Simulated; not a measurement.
**N on Co(0001): change of the work function**

Aim: the work function of Co(0001) at several coverages of N (fcc site), and the dipole that each adsorbate carries.

Method: plane-wave DFT, PBE, built-in PAW (set soft_1); PAW set soft_1.

Most raw output is cut from this account.

### 1. Set-up

The cell holds 4 atoms: 4 Co. Its edges and angles: a = 2.510 Å, b = 2.510 Å, c = 24.107 Å, α = 90.0°, β = 90.0°, γ = 60.0°. Vacuum lies along c.

### 2. The clean slab

The bare slab comes first, as the zero from which every change is counted. The two lowest layers are held at bulk places and the upper ones relax. The dipole correction removes the false field that a one-sided slab makes across the periodic vacuum, so each face gets a flat vacuum level of its own.

input.yaml reads:

```yaml
crystal:
  lattice:
    - [2.51, 0.0, 0.0]
    - [1.255, 2.1737237635, 0.0]
    - [0.0, 0.0, 24.10683]
  atoms:
    - { symbol: Co, position: [0.6666666667, 0.6666666667, 0.3733381784], spin: 1.7 }
    - { symbol: Co, position: [0.0, 0.0, 0.4577793928], spin: 1.7 }
    - { symbol: Co, position: [0.6666666667, 0.6666666667, 0.5422206072], spin: 1.7 }
    - { symbol: Co, position: [0.0, 0.0, 0.6266618216], spin: 1.7 }
magnetization:
  spin_polarized: true
kpoints:
  mp_grid: { grid: [12, 12, 1] }
hamiltonian:
  xc: pbe
  pseudopotentials: { kind: paw, paw: { folder: soft_1 } }
scf:
  occupations: { method: fermi_dirac, width: 0.1 }
  convergence: { dr2_threshold: 1.0e-08 }
efield:
  axis: 3
  dipole_correction: true
  ramp_position: 0.97
  ramp_width: 0.06
relax:
  f_tol: 0.02
  max_steps: 60
  constraints: [{ sites: [0, 1] }]
output:
  write_potential: true
  write_density: true
  volumetric_format: npy
```

On the command line:

```sh
> dft run input.yaml --threads 4 --pin off --max-ram 16384MiB --backend cpu --events-out ev --progress --plain --runs-dir out
```

The job ended after 37 s (4 threads of Arm Neoverse V1, shared host; peak memory 0.53 GiB; 2.3 min of CPU time).

Step by step:

```
step  energy less that of the first step (eV)  largest force component (eV/Å)
   1                                   0.0000                          0.4884
   2                                  -0.0156                          0.3159
   3                                  -0.0236                          0.0610
   4                                  -0.0238                          0.0065
```

Forces are held to the 6 operations that the run works with; a distortion that breaks them can't arise in this run.

The atoms that moved most (Å):

```
atom     dx     dy      dz  length
 Co4  0.000  0.000  -0.081   0.081
 Co3  0.000  0.000   0.010   0.010
```

The relaxed structure:

```xyz
4
Lattice="2.5100 0.0000 0.0000 1.2550 2.1737 0.0000 0.0000 0.0000 24.1068" Properties=species:S:1:pos:R:3
Co    2.5100    1.4491    9.0000
Co    0.0000    0.0000   11.0356
Co    2.5100    1.4491   13.0809
Co    0.0000    0.0000   15.0262
```

This step gave:

```yaml
energy_at_zero_smearing: -20503.1429 eV
total_moment: 6.833 μB
site_moments: 1.818, 1.756, 1.741, 1.791 μB
work_function_upper_face: 4.924 eV
work_function_lower_face: 4.987 eV
dipole_along_the_normal: 0.001901 e·Å
step_between_the_vacuum_levels: -0.06303 eV
```

Running mean over 2.03561 Å of the planar mean; the ramp of the sawtooth is left out. The electron's electrostatic potential energy less the Fermi level by z:

```
z (Å)  electron's electrostatic potential energy less the Fermi level (eV)
    3                                                                 4.99
    4                                                                 4.99
    5                                                                 4.98
    6                                                                 4.92
    7                                                                 4.21
    8                                                                -3.22
    9                                                                -9.85
   10                                                                -10.1
   11                                                                -10.1
   12                                                                -10.0
   13                                                                -10.2
   14                                                                -11.0
   15                                                               -10.00
   16                                                                -3.53
   17                                                                 4.09
   18                                                                 4.86
   19                                                                 4.92
   20                                                                 4.92
   21                                                                 4.92
```

Site moment by atom:

```
atom  site moment (μB)
 Co1              1.82
 Co2              1.76
 Co3              1.74
 Co4              1.79
```

The relaxation took 4 steps and lowered the energy by 0.024 eV; the largest force on the free atoms ends at 0.0065 eV/Å.

The work function of the upper face is 4.92 eV.

### 3. Adsorbate added, k-mesh 4×4×1, coverage 0.111 ML

System of this step: N/Co(0001). The cell holds 37 atoms: 36 Co and 1 N. Cell: a = 7.530 Å, b = 7.530 Å, c = 25.446 Å, α = 90.0°, β = 90.0°, γ = 60.0°. Vacuum lies along c.

The clean slab as it ended is repeated in the plane and the adsorbate is set on one face; the cell's size fixes the coverage, and the k-mesh shrinks with it to keep the sampling density about even. Adsorbate and upper layers relax, since the dipole depends on the height.

input.yaml reads:

```yaml
crystal:
  lattice:
    - [7.53, 0.0, 0.0]
    - [3.765, 6.5211712905, 0.0]
    - [0.0, 0.0, 25.4464660906]
  atoms:
    - { symbol: Co, position: [0.2222222222, 0.2222222222, 0.353683689], spin: 1.82 }
    - { symbol: Co, position: [0.0, 0.0, 0.4336794729], spin: 1.76 }
    - { symbol: Co, position: [0.2222222222, 0.2222222222, 0.5140558933], spin: 1.74 }
    - { symbol: Co, position: [0.0, 0.0, 0.5905016292], spin: 1.79 }
    - { symbol: Co, position: [0.2222222222, 0.5555555556, 0.353683689], spin: 1.82 }
    - { symbol: Co, position: [0.0, 0.3333333333, 0.4336794729], spin: 1.76 }
    - { symbol: Co, position: [0.2222222222, 0.5555555556, 0.5140558933], spin: 1.74 }
    - { symbol: Co, position: [0.0, 0.3333333333, 0.5905016292], spin: 1.79 }
[... 24 atom lines left out ...]
    - { symbol: Co, position: [0.8888888889, 0.8888888889, 0.353683689], spin: 1.82 }
    - { symbol: Co, position: [0.6666666667, 0.6666666667, 0.4336794729], spin: 1.76 }
    - { symbol: Co, position: [0.8888888889, 0.8888888889, 0.5140558933], spin: 1.74 }
    - { symbol: Co, position: [0.6666666667, 0.6666666667, 0.5905016292], spin: 1.79 }
    - { symbol: "N", position: [0.1111111111, 0.1111111111, 0.646316311] }
magnetization:
  spin_polarized: true
kpoints:
  mp_grid: { grid: [4, 4, 1] }
hamiltonian:
  xc: pbe
  pseudopotentials: { kind: paw, paw: { folder: soft_1 } }
scf:
  occupations: { method: fermi_dirac, width: 0.1 }
  convergence: { dr2_threshold: 1.0e-08 }
efield:
  axis: 3
  dipole_correction: true
  ramp_position: 0.97
  ramp_width: 0.06
relax:
  f_tol: 0.02
  max_steps: 60
  constraints:
    - { sites: [0, 1, 4, 5, 8, 9, 12, 13, 16, 17, 20, 21, 24, 25, 28, 29, 32, 33] }
output:
  write_potential: true
  write_density: true
  volumetric_format: npy
```

The job ended after 35 min (4 threads; peak memory 9.9 GiB).

Relaxation path:

```
step  energy less that of the first step (eV)  largest force component (eV/Å)
   1                                   0.0000                          4.2830
   2                                  -0.5925                          3.2134
   3                                  -0.8943                          1.9062
   4                                  -1.0802                          0.6125
   5                                  -1.1122                          0.0558
   6                                  -1.1129                          0.0174
```

The run keeps the 6 symmetry operations that it works with, so distortions that break them were not tested.

The atoms that moved most (Å):

```
atom      dx      dy      dz  length
 N37   0.000   0.000  -0.339   0.339
 Co4  -0.020  -0.012   0.099   0.102
 Co8   0.000   0.023   0.099   0.102
Co16   0.020  -0.012   0.099   0.102
Co32  -0.021   0.012  -0.033   0.041
Co24   0.000  -0.024  -0.033   0.041
Co20   0.021   0.012  -0.033   0.041
Co15   0.000  -0.001  -0.026   0.026
```

The relaxed structure:

```xyz
37
Lattice="7.5300 0.0000 0.0000 3.7650 6.5212 0.0000 0.0000 0.0000 25.4465" Properties=species:S:1:pos:R:3
Co    2.5100    1.4491    9.0000
Co    0.0000    0.0000   11.0356
Co    2.5089    1.4485   13.0874
Co   -0.0202   -0.0117   15.1257
Co    3.7650    3.6229    9.0000
Co    1.2550    2.1737   11.0356
Co    3.7640    3.6234   13.0545
Co    1.2550    2.1971   15.1257
Co    5.0200    5.7966    9.0000
Co    2.5100    4.3474   11.0356
Co    5.0200    5.7979   13.0874
Co    2.5094    4.3478   15.0003
Co    5.0200    1.4491    9.0000
Co    2.5100    0.0000   11.0356
Co    5.0200    1.4480   13.0545
Co    2.5302   -0.0117   15.1257
Co    6.2750    3.6229    9.0000
Co    3.7650    2.1737   11.0356
Co    6.2760    3.6234   13.0545
Co    3.7859    2.1858   14.9929
Co    7.5300    5.7966    9.0000
Co    5.0200    4.3474   11.0356
Co    7.5289    5.7972   13.0634
Co    5.0200    4.3233   14.9929
Co    7.5300    1.4491    9.0000
Co    5.0200    0.0000   11.0356
Co    7.5311    1.4485   13.0874
Co    5.0200   -0.0007   15.0003
Co    8.7850    3.6229    9.0000
Co    6.2750    2.1737   11.0356
Co    8.7850    3.6216   13.0634
Co    6.2541    2.1858   14.9929
Co   10.0400    5.7966    9.0000
Co    7.5300    4.3474   11.0356
Co   10.0411    5.7972   13.0634
Co    7.5306    4.3478   15.0003
N     1.2550    0.7246   16.1077
```

Numbers from this step:

- energy at zero smearing: -184912.5283 eV
- total moment: 60.11 μB
- work function, upper face: 5.134 eV
- dipole along the normal: -0.03980 e·Å
- step between the vacuum levels: 0.1467 eV

Running mean over 2.03561 Å of the planar mean; the ramp of the sawtooth is left out. Electron's electrostatic potential energy less the Fermi level against z:

```
z (Å)  electron's electrostatic potential energy less the Fermi level (eV)
  3.0                                                                 4.99
  3.5                                                                 4.99
  4.0                                                                 4.99
  4.5                                                                 4.99
  5.0                                                                 4.98
  5.5                                                                 4.97
  6.0                                                                 4.92
  6.5                                                                 4.77
  7.0                                                                 4.19
  7.5                                                                 1.89
  8.0                                                                -3.22
  8.5                                                                -8.09
  9.0                                                                -9.85
  9.5                                                                -10.0
 10.0                                                                -10.1
 10.5                                                                -10.1
 11.0                                                                -10.1
 11.5                                                                -10.1
 12.0                                                                -10.2
 12.5                                                                -10.2
 13.0                                                                -10.2
 13.5                                                                -10.5
 14.0                                                                -10.8
 14.5                                                                -10.6
 15.0                                                                -10.3
 15.5                                                                -8.91
 16.0                                                                -4.30
 16.5                                                                0.935
 17.0                                                                 3.77
 17.5                                                                 4.75
 18.0                                                                 5.05
 18.5                                                                 5.11
 19.0                                                                 5.13
 19.5                                                                 5.13
 20.0                                                                 5.13
 20.5                                                                 5.13
 21.0                                                                 5.13
 21.5                                                                 5.13
 22.0                                                                 5.13
```

Site moment by element, in μB:

```
element  atoms   mean  spread (r.m.s.)  least  largest
     Co     36   1.72             0.19   1.09     1.83
      N      1  -0.04             0.00  -0.04    -0.04
```

The atoms farthest from the mean of their element:

```
atom          x, y, z (Å)  site moment (μB)
 Co8    1.26, 2.20, 15.13              1.09
 Co4  -0.02, -0.01, 15.13              1.09
Co16   2.53, -0.01, 15.13              1.09
 Co5     3.76, 3.62, 9.00              1.83
Co13     5.02, 1.45, 9.00              1.83
Co17     6.28, 3.62, 9.00              1.83
 Co1     2.51, 1.45, 9.00              1.83
Co25     7.53, 1.45, 9.00              1.83
```

The relaxation took 6 steps and lowered the energy by 1.1 eV; the largest force on the free atoms ends at 0.017 eV/Å.

The covered face has 5.13 eV, +0.21 eV against the clean one; the bare back face has moved by -0.00 eV, a measure of how thin the slab is.

(Continued in part 2 of 3.)

[Logs are printed without paths, hosts, clocks, repeated set-up lines and the standing remarks that a program may print on its own settings, such as how far it seeks lower states.]

[Hosts, paths, dates, database ids (printed as entryN), source tags and the programs' standing remarks are cut or masked in the printed files.]

[Maps of the electrostatic potential energy from the program leave out the sawtooth potential of an applied field or a dipole correction, so their vacuum need not be flat; planar profiles and work functions include it.]
